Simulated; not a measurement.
# 2H-TiI2 monolayer in a perpendicular field

What dipole does a perpendicular field induce in the 2H-TiI2 monolayer, and does the gap follow? A positive field points along +c.

Program: an electronic-structure code. Level of theory: plane-wave DFT, PBE-D4, built-in PAW, in the first sound run; inputs show where later runs differ. Results are calculated unless marked as measured.

### Step 1. The structure

The cell holds 3 atoms: 2 I and 1 Ti. Its edges and angles: a = 3.865 Å, b = 3.865 Å, c = 38.598 Å, α = 90.0°, β = 90.0°, γ = 120.0°. Vacuum lies along c.

### Step 2. Relaxation

The starting cell is a guess, so the in-plane lattice and the atoms are relaxed first, with the slab cut off from its images along the normal.

The input, input.yaml:

```yaml
crystal:
  lattice:
    - [3.86496, 0.0, 0.0]
    - [-1.93248, 3.3471535446, 0.0]
    - [0.0, 0.0, 38.5976807319]
  atoms:
    - { symbol: I, position: [0.3333333333, 0.6666666667, 0.4508042885] }
    - { symbol: Ti, position: [0.0, 0.0, 0.5] }
    - { symbol: I, position: [0.3333333333, 0.6666666667, 0.5491957115] }
  periodic: [true, true, false]
kpoints:
  mp_grid: { grid: [12, 12, 1] }
hamiltonian:
  xc: pbe
  dispersion: d4
scf:
  occupations: { method: fermi_dirac, width: 0.05 }
  convergence: { dr2_threshold: 1.0e-09 }
relax:
  f_tol: 0.004
  max_steps: 90
  cell: {}
output:
  write_potential: true
  write_density: true
  volumetric_format: npy
```

On the command line:

```bash
dft run input.yaml --threads 2 --pin off --max-ram 3072MiB --backend cpu --events-out ev --progress --plain --runs-dir out
```

Numbers of over 12 decimals in the logs are rounded to 6 here.

Output:

```text
Warning: relax.cell: scf.convergence.dr2_threshold = 1e-9 eV is looser than the 1.57582893919e-10 eV advised for a relaxation that steers and ends on the stress (1e-10 eV for each atom of the cell: 3, times the square of relax.cell.stress_2d_tol = 0.05 N/m over 13.8 Å (the atoms' height at the walk's start and 5 Å past either face), 3.624e-2 GPa, over a crystal's default 0.05). What an SCF threshold leaves in a stress goes as its square root, and in the free energy as the threshold itself, and one threshold admits the most on a small cell: [figures from the program's tests cut] Set scf.convergence.dr2_threshold to 1.57582893919e-10 eV or tighter. [rest of the remark cut]
Engine: dft, aarch64-unknown-linux-gnu
Pseudopotentials: kind: paw
Pseudopotential: I, paw, valence charge 17, recommended cutoff 420 eV (normal), I.paw
Pseudopotential: Ti, paw, valence charge 12, recommended cutoff 420 eV (normal), Ti.paw
Functional definition: PBE
  parameter kappa = 0.804
  parameter beta = 0.066725
  exchange = pbe_x(kappa = kappa, mu = beta*pi^2/3)
  correlation = pbe_c(beta = beta)
Crystal: 3 atoms, lattice volume = 499.323 Å³
Basis set: ecut = 420 eV, 9825 PW (Γ), exchange–correlation on 54×54×540 points (8 copies of the dense FFT grid, shifted against one another)
Bands: 28, of which v1, the nominal top of the filled ones, is band 23 counted from 1 (22 counted from 0)
Symmetry: 12 space group operations
Space group: P-6m2 (ITA 187), of the structure as read, at distance tolerance 7.9e-5 Å
k-points: 19 of 144 (time reversal used)
Non-local potential: I, projectors of the file, l = 0: 2, l = 1: 2, l = 2: 2, l = 3: 2
Non-local potential: Ti, projectors of the file, l = 0: 3, l = 1: 2, l = 2: 3, l = 3: 1
PAW form: soft (Blöchl's): semilocal exchange-correlation on the pseudo side does not see the compensation charge
PAW one-centre angular grid: I, 590 points (default); XC on 64 Gauss nodes
PAW one-centre angular grid: Ti, 590 points (default); XC on 64 Gauss nodes
Initial density: superposition of atomic densities (neutral atoms: chi_scale 0, normalization atom), corrected by the library's trained network
Initial wavefunctions: pseudopotential atomic-orbital guess
Functional: x = pbe(κ = 0.804, μ = 0.219515), c = pbe(β = 0.066725)
SCF iter   1: F=—  HF=-17528.102789 eV  |F-HF|=—  |Δ(HF+E_count)|=         —  Δρ=1.81e-3  dr2=2.17e-2  ethr=1.77e-3  ⟨swp⟩=14.7  Hψ=3532  notcnv=0
preconditioner: auto → Resta (q_TF=auto, 1.834 Å⁻¹)  ε∞=2.0  [insulator: Δε(μ)=0.571 eV  Ē_g=7.187 eV  σ=0.050 eV  W_gap=0.99  n_scr=22 (ndim 8)  ℏωp=7.1 eV  f_vac=0.795  D(μ)=0.02/eV (n_scr^D=0)  ε∞_Penn≈2.0  vacuum switching on, ρ_ref=3.7e-3 e/Å³]
SCF iter   2: F=—  HF=-17528.101650 eV  |F-HF|=—  |Δ(HF+E_count)|=   1.14e-3  Δρ=9.85e-4  dr2=4.23e-3  ethr=4.73e-5  ⟨swp⟩=4.4  Hψ=1543  notcnv=0
SCF iter   3: F=—  HF=-17528.103692 eV  |F-HF|=—  |Δ(HF+E_count)|=   2.04e-3  Δρ=8.95e-4  dr2=8.03e-3  ethr=9.20e-6  ⟨swp⟩=3.2  Hψ=995  notcnv=0
SCF iter   4: F=—  HF=-17528.102965 eV  |F-HF|=—  |Δ(HF+E_count)|=   7.26e-4  Δρ=3.14e-4  dr2=3.31e-4  ethr=9.20e-6  ⟨swp⟩=2.7  Hψ=795  notcnv=0
SCF iter   5: F=—  HF=-17528.103247 eV  |F-HF|=—  |Δ(HF+E_count)|=   2.81e-4  Δρ=5.87e-5  dr2=9.32e-6  ethr=7.19e-7  ⟨swp⟩=3.2  Hψ=929  notcnv=0
SCF iter   6: F=—  HF=-17528.103246 eV  |F-HF|=—  |Δ(HF+E_count)|=   8.43e-7  Δρ=1.35e-5  dr2=7.20e-7  ethr=2.03e-8  ⟨swp⟩=3.1  Hψ=994  notcnv=0
SCF iter   7: F=—  HF=-17528.103265 eV  |F-HF|=—  |Δ(HF+E_count)|=   1.96e-5  Δρ=3.70e-6  dr2=4.91e-8  ethr=1.57e-9  ⟨swp⟩=3.6  Hψ=1224  notcnv=0
SCF iter   8: F=—  HF=-17528.103266 eV  |F-HF|=—  |Δ(HF+E_count)|=   1.35e-7  Δρ=1.04e-6  dr2=3.98e-9  ethr=1.07e-10  ⟨swp⟩=2.8  Hψ=913  notcnv=0
SCF iter   9: F=-17528.103266 eV  HF=-17528.103266 eV  |F-HF|=1.16e-9  |Δ(HF+E_count)|=   2.40e-8  Δρ=3.03e-7  dr2=3.09e-10  ethr=2.17e-12  ⟨swp⟩=12.3  Hψ=3734  notcnv=0
SCF 1 converged in 9 iterations: F = -17528.103266 eV  dr2 = 3.09e-10
  greatest PAW one-centre occupation: 0.999 electrons in one spin orbital (limit 2), on the I atom at site 0 (counted from 0), in its partial waves of l = 2
relax step   1: F+E_penalty+E_count = -17528.10326558 eV  Δ(F+E_penalty+E_count) = +0.000e0 eV  max|allowed force component| = 8.661e-1 eV/Å  Δτ_max = 0.0000 Å  P = -3.436 N/m  Ω = 499.323 Å³  fix = [c, alpha, beta]  reactions: c -0.000 N/m  (9 SCF iters, accepted)
Crystal: 3 atoms, lattice volume = 487.356 Å³
Basis set: ecut = 420 eV, 9525 PW (Γ), exchange–correlation on 54×54×540 points (8 copies of the dense FFT grid, shifted against one another)
Initial density: handed on by an earlier stage of this run
Initial wavefunctions: those handed on with the density
iter 1 solved again at ethr=1.03e-3 eV; its pass at ethr=3.10e-3 eV (dr2=4.74e-1 eV) is discarded
SCF iter   1: F=—  HF=-17528.284544 eV  |F-HF|=—  |Δ(HF+E_count)|=         —  Δρ=6.63e-3  dr2=4.79e-1  ethr=1.03e-3  ⟨swp⟩=1.9  Hψ=4319  notcnv=0
preconditioner: auto → Resta (q_TF=auto, 1.841 Å⁻¹)  ε∞=1.9  [insulator: Δε(μ)=0.497 eV  Ē_g=7.508 eV  σ=0.050 eV  W_gap=0.99  n_scr=22 (ndim 8)  ℏωp=7.1 eV  f_vac=0.805  D(μ)=0.02/eV (n_scr^D=0)  ε∞_Penn≈1.9  vacuum switching on, ρ_ref=4.1e-3 e/Å³]
SCF iter   2: F=—  HF=-17528.329951 eV  |F-HF|=—  |Δ(HF+E_count)|=   4.54e-2  Δρ=8.25e-3  dr2=7.01e-1  ethr=1.03e-3  ⟨swp⟩=4.6  Hψ=1146  notcnv=0
SCF iter   3: F=—  HF=-17528.221622 eV  |F-HF|=—  |Δ(HF+E_count)|=   1.08e-1  Δρ=2.26e-3  dr2=2.72e-2  ethr=1.03e-3  ⟨swp⟩=3.9  Hψ=1005  notcnv=0
SCF iter   4: F=—  HF=-17528.218599 eV  |F-HF|=—  |Δ(HF+E_count)|=   3.02e-3  Δρ=8.56e-4  dr2=1.02e-2  ethr=5.92e-5  ⟨swp⟩=3.2  Hψ=1173  notcnv=0
SCF iter   5: F=—  HF=-17528.217378 eV  |F-HF|=—  |Δ(HF+E_count)|=   1.22e-3  Δρ=3.80e-4  dr2=1.63e-3  ethr=2.22e-5  ⟨swp⟩=2.1  Hψ=628  notcnv=0
SCF iter   6: F=—  HF=-17528.217153 eV  |F-HF|=—  |Δ(HF+E_count)|=   2.24e-4  Δρ=3.76e-5  dr2=1.01e-5  ethr=3.55e-6  ⟨swp⟩=2.8  Hψ=765  notcnv=0
SCF iter   7: F=—  HF=-17528.217141 eV  |F-HF|=—  |Δ(HF+E_count)|=   1.29e-5  Δρ=1.99e-5  dr2=3.22e-6  ethr=2.20e-8  ⟨swp⟩=4.3  Hψ=1282  notcnv=0
SCF iter   8: F=—  HF=-17528.217152 eV  |F-HF|=—  |Δ(HF+E_count)|=   1.15e-5  Δρ=7.83e-6  dr2=7.57e-7  ethr=7.00e-9  ⟨swp⟩=2.5  Hψ=977  notcnv=0
SCF iter   9: F=—  HF=-17528.217152 eV  |F-HF|=—  |Δ(HF+E_count)|=   8.86e-8  Δρ=2.70e-6  dr2=8.38e-8  ethr=1.65e-9  ⟨swp⟩=2.1  Hψ=684  notcnv=0
SCF iter  10: F=-17528.217152 eV  HF=-17528.217152 eV  |F-HF|=1.38e-9  |Δ(HF+E_count)|=   3.43e-9  Δρ=2.84e-7  dr2=5.26e-10  ethr=2.17e-12  ⟨swp⟩=12.2  Hψ=4445  notcnv=0
SCF 2 converged in 10 iterations: F = -17528.217152 eV  dr2 = 5.26e-10
[...]
SCF iter   1: F=—  HF=-17528.305479 eV  |F-HF|=—  |Δ(HF+E_count)|=         —  Δρ=2.31e-3  dr2=2.79e-2  ethr=5.93e-5  ⟨swp⟩=2.8  Hψ=4243  notcnv=0
preconditioner: auto → Resta (q_TF=auto, 1.851 Å⁻¹)  ε∞=1.9  [insulator: Δε(μ)=0.704 eV  Ē_g=7.692 eV  σ=0.050 eV  W_gap=1.00  n_scr=22 (ndim 8)  ℏωp=7.3 eV  f_vac=0.798  D(μ)=0.00/eV (n_scr^D=0)  ε∞_Penn≈1.9  vacuum switching on, ρ_ref=4.3e-3 e/Å³]
SCF iter   2: F=—  HF=-17528.305316 eV  |F-HF|=—  |Δ(HF+E_count)|=   1.63e-4  Δρ=1.97e-3  dr2=3.39e-2  ethr=5.93e-5  ⟨swp⟩=3.2  Hψ=967  notcnv=0
SCF iter   3: F=—  HF=-17528.300997 eV  |F-HF|=—  |Δ(HF+E_count)|=   4.32e-3  Δρ=8.89e-4  dr2=3.64e-3  ethr=5.93e-5  ⟨swp⟩=3.1  Hψ=954  notcnv=0
SCF iter   4: F=—  HF=-17528.300628 eV  |F-HF|=—  |Δ(HF+E_count)|=   3.69e-4  Δρ=3.07e-4  dr2=2.57e-4  ethr=7.92e-6  ⟨swp⟩=2.3  Hψ=795  notcnv=0
SCF iter   5: F=—  HF=-17528.300618 eV  |F-HF|=—  |Δ(HF+E_count)|=   1.02e-5  Δρ=5.47e-5  dr2=9.05e-6  ethr=5.59e-7  ⟨swp⟩=3.1  Hψ=836  notcnv=0
SCF iter   6: F=—  HF=-17528.300615 eV  |F-HF|=—  |Δ(HF+E_count)|=   3.06e-6  Δρ=9.27e-6  dr2=3.91e-7  ethr=1.97e-8  ⟨swp⟩=3.4  Hψ=1041  notcnv=0
SCF iter   7: F=—  HF=-17528.300628 eV  |F-HF|=—  |Δ(HF+E_count)|=   1.35e-5  Δρ=1.89e-6  dr2=7.83e-9  ethr=8.50e-10  ⟨swp⟩=3.1  Hψ=984  notcnv=0
SCF iter   8: F=-17528.300628 eV  HF=-17528.300628 eV  |F-HF|=7.28e-12  |Δ(HF+E_count)|=   2.10e-8  Δρ=3.75e-7  dr2=8.78e-10  ethr=2.17e-12  ⟨swp⟩=12.9  Hψ=4031  notcnv=0
SCF 3 converged in 8 iterations: F = -17528.300628 eV  dr2 = 8.78e-10
relax step   3: F+E_penalty+E_count = -17528.30062829 eV  Δ(F+E_penalty+E_count) = -8.348e-2 eV  max|allowed force component| = 7.110e-2 eV/Å  Δτ_max = 0.0946 Å  P = -0.927 N/m  Ω = 471.822 Å³  energy of the carried Pulay correction = +5.364e-4 eV  fix = [c, alpha, beta]  reactions: c -0.000 N/m  (8 SCF iters, accepted)
[...]
relax step   4: F+E_penalty+E_count = -17528.30861128 eV  Δ(F+E_penalty+E_count) = -7.983e-3 eV  max|allowed force component| = 1.884e-2 eV/Å  Δτ_max = 0.0027 Å  P = -0.099 N/m  Ω = 462.285 Å³  energy of the carried Pulay correction = +7.296e-4 eV  fix = [c, alpha, beta]  reactions: c -0.000 N/m  (8 SCF iters, accepted)
[...]
relax step   5: F+E_penalty+E_count = -17528.30872815 eV  Δ(F+E_penalty+E_count) = -1.169e-4 eV  max|allowed force component| = 1.205e-3 eV/Å  Δτ_max = 0.0012 Å  P = +0.004 N/m  Ω = 461.326 Å³  energy of the carried Pulay correction = +7.493e-4 eV  fix = [c, alpha, beta]  reactions: c +0.000 N/m  (7 SCF iters, accepted)
Basis set: ecut = 420 eV, 9057 PW (Γ), exchange–correlation on 50×50×540 points (8 copies of the dense FFT grid, shifted against one another)
Initial wavefunctions: pseudopotential atomic-orbital guess (no wavefunctions were taken with the density)
iter 1 solved again at ethr=1.01e-6 eV; its pass at ethr=3.10e-3 eV (dr2=4.63e-4 eV) is discarded
SCF iter   1: F=—  HF=-17528.307832 eV  |F-HF|=—  |Δ(HF+E_count)|=         —  Δρ=3.05e-5  dr2=6.33e-7  ethr=1.01e-6  ⟨swp⟩=5.3  Hψ=5622  notcnv=0
eigensolver tolerance schedule: the retry pair's looser diagonalisation over-reported the residual by 729.31 of it (diagonalisation noise at 0.31 of the residual, at the tolerance the schedule requests for it); recorded, not acted on — ethr = c·dr2/N_el stays at c = 1.0e-1
preconditioner: auto → Resta (q_TF=auto, 1.858 Å⁻¹)  ε∞=1.9  [insulator: Δε(μ)=0.683 eV  Ē_g=7.711 eV  σ=0.050 eV  W_gap=1.00  n_scr=22 (ndim 8)  ℏωp=7.3 eV  f_vac=0.799  D(μ)=0.00/eV (n_scr^D=0)  ε∞_Penn≈1.9  vacuum switching on, ρ_ref=4.3e-3 e/Å³]
SCF iter   2: F=—  HF=-17528.307834 eV  |F-HF|=—  |Δ(HF+E_count)|=   1.35e-6  Δρ=1.52e-5  dr2=2.67e-7  ethr=1.38e-9  ⟨swp⟩=4.1  Hψ=1327  notcnv=0
SCF iter   3: F=—  HF=-17528.307834 eV  |F-HF|=—  |Δ(HF+E_count)|=   3.69e-7  Δρ=1.08e-5  dr2=1.10e-6  ethr=5.81e-10  ⟨swp⟩=4.4  Hψ=1282  notcnv=0  recentre
SCF iter   4: F=—  HF=-17528.307834 eV  |F-HF|=—  |Δ(HF+E_count)|=   1.38e-7  Δρ=2.51e-6  dr2=1.21e-8  ethr=5.81e-10  ⟨swp⟩=2.8  Hψ=963  notcnv=0
SCF iter   5: F=-17528.307834 eV  HF=-17528.307834 eV  |F-HF|=3.35e-10  |Δ(HF+E_count)|=   7.09e-9  Δρ=5.90e-7  dr2=5.31e-10  ethr=2.17e-12  ⟨swp⟩=15.1  Hψ=4857  notcnv=0
SCF 6 converged in 5 iterations: F = -17528.307834 eV  dr2 = 5.31e-10
relax step   6: F+E_penalty+E_count = -17528.30783406 eV  Δ(F+E_penalty+E_count) = +8.941e-4 eV  max|allowed force component| = 1.011e-3 eV/Å  Δτ_max = 0.0000 Å  P = +0.007 N/m  Ω = 461.326 Å³  fix = [c, alpha, beta]  reactions: c +0.000 N/m  stress off target by 7.36e-3 N/m on what of the cell is left free  SCF on the basis re-selected at this cell (its energy is not comparable with the rows above)  (5 SCF iters)
basis re-selected at this cell: Δ(F+E_penalty+E_count) = +8.941e-4 eV, ΔP = +0.003 N/m vs the last step (what re-selecting the basis moved, of the pressure what is left beyond the Pulay correction that the steps carried, after the strain that the cell walked since its last selection, with what the two solves' SCF thresholds leave and, on support functions, any second-order correction that the steps lacked; it is no measure of the basis error at this ecutwfc). The dense FFT grid was sized anew with the basis: this SCF ran on 25×25×270 points, the steps before it on 27×27×270, so part of this shift can come from that change (see relax.cell in the input reference). [rest of the remark cut]
SCF converged after 5 iterations
Free energy (F): -17528.307834 eV
Harris-Foulkes:  -17528.307834 eV  (|F-HF|=3.35e-10)
Internal energy: -17528.307743 eV  (E = F + TS)
E sigma→0 (E₀):  -17528.307789 eV
Entropy (-TS):   -0.000091 eV (-0.030 meV/atom)
Fermi energy:    -3.330805 eV
--- Per-component energies (eV) ---
  E_band       = -1520.194340
  E_kinetic    = 651.490968
  E_local      = -128908.719534  (includes V_loc(G=0)·N_el)
  E_nonlocal   = -171.217807
  E_hartree    = 64146.765842
  E_xc         = -353.963014
  E_vxc        = -379.774470  (∫ρ·V_xc dr)
  E_paw        = -10681.233131  (= ΣΔE_a)
  E_vpaw       = -1005.504014  (= ΣTr[D̂ρ^β])
  E_aug_tail   = 0.000098  (compensation charges beyond the density's cutoff)
  E_ewald      = 57789.397980
  E_disp       = -0.829146  (pairwise vdW)
  E_smearing   = -0.000091  (= −TS)
  E_closure    = 0.000000  (closes the sum)
  Σ components = -17528.307834   (vs F -17528.307834, Δ=0.00e0)
--- Forces (eV/Å), atoms counted from 1 ---
  atom   1  I     -0.00000000    -0.00000000     0.00101123
  atom   2  Ti     0.00000000     0.00000000     0.00000000
  atom   3  I      0.00000000    -0.00000000    -0.00101123
  max |Σ_I F_I| component: 2.54e-17 eV/Å
--- 2D stress c σ (N/m, compression-positive) ---
        0.007361       0.000000       0.000000
       -0.000000       0.007361       0.000000
        0.000000       0.000000       0.000000
  P = ½ c Tr σ = 0.0074 N/m
--- Band table (eV; the first three rows and the last of 19) ---
  k-point 0: bands = [... 19 lower, -6.2669, -5.7588, -5.7588, -3.9078, -2.6206, -2.6206, -2.5462, -2.5462, ... 1 higher]
  k-point 1: bands = [... 19 lower, -6.2860, -6.0622, -5.8806, -3.9138, -2.6792, -2.6757, -2.5875, -2.5280, ... 1 higher]
  k-point 2: bands = [... 19 lower, -6.7700, -6.3447, -6.1740, -3.9886, -2.8318, -2.6837, -2.6613, -2.3205, ... 1 higher]
  k-point 18: bands = [... 19 lower, -8.4825, -8.4516, -6.8574, -3.6228, -2.8842, -2.4191, -2.1125, -1.6015, ... 1 higher]
  the weakly bound empty levels are not read free of the cell's end (no_gap_told)
--- Relaxed structure (5 steps of the walk, 5 accepted, 1 SCFs on fresh bases) ---
  F+E_penalty+E_count = -17528.30783406 eV   max|allowed force component| = 1.011e-3 eV/Å   (the final SCF, on the basis selected at the relaxed cell)
  cell:  # Å, volume = 461.3263 Å³
    - [3.714995, 0.0, 0.0]
    - [-1.857497, 3.217280, 0.0]
    - [0.0, 0.0, 38.5976807319]
  atoms:
    - { symbol: I, position: [0.333333, 0.666667, 0.453237] }
    - { symbol: Ti, position: [0.0, -2.8783559898885975e-17, 0.5] }
    - { symbol: I, position: [0.333333, 0.666667, 0.546763] }
```

Run time: 89 s. Hardware: 2 threads of Arm Neoverse V1, shared host; peak memory 0.73 GiB.

Step by step:

```csv
step,energy less that of the first step (eV),largest force component (eV/Å),volume (Å³)
1,0.0000,0.8661,499.32
2,-0.1139,0.6926,487.36
3,-0.1974,0.0711,471.82
4,-0.2053,0.0188,462.29
5,-0.2055,0.0012,461.33
6*,-0.2046,0.0010,461.33
```

Relaxation steps marked * repeat the geometry before them on a plane-wave basis chosen anew for their cell, so energy and pressure can jump there.

Forces are held to the 12 operations that the run works with; a distortion that breaks them can't arise in this run.

| cell as run | before | after | change |
| --- | --- | --- | --- |
| a (Å) | 3.865 | 3.715 | -3.9 % |
| b (Å) | 3.865 | 3.715 | -3.9 % |

The atoms that moved most (Å, along periodic axes as changes of fractional coordinates times the final cell, across vacuum about the mean position):

| atom | dx | dy | dz | length |
| --- | --- | --- | --- | --- |
| I1 | 0.000 | 0.000 | 0.094 | 0.094 |
| I3 | 0.000 | 0.000 | -0.094 | 0.094 |

Final coordinates:

```xyz
3
Lattice="3.7150 0.0000 0.0000 -1.8575 3.2173 0.0000 0.0000 0.0000 38.5977" Properties=species:S:1:pos:R:3
I     0.0000    2.1449   17.4939
Ti    0.0000    0.0000   19.2988
I     0.0000    2.1449   21.1038
```

The lattice constant a goes from 3.865 to 3.715 Å.

(Part 1 of 3 ends here.)

[Logs are printed without paths, hosts, clocks, repeated set-up lines and the standing remarks that a program may print on its own settings, such as how far it seeks lower states.]

[Hosts, paths, dates, database ids (printed as entryN), source tags and the programs' standing remarks are cut or masked in the printed files.]

[Maps of the electrostatic potential energy from the program leave out the sawtooth potential of an applied field or a dipole correction, so their vacuum need not be flat; planar profiles and work functions include it.]
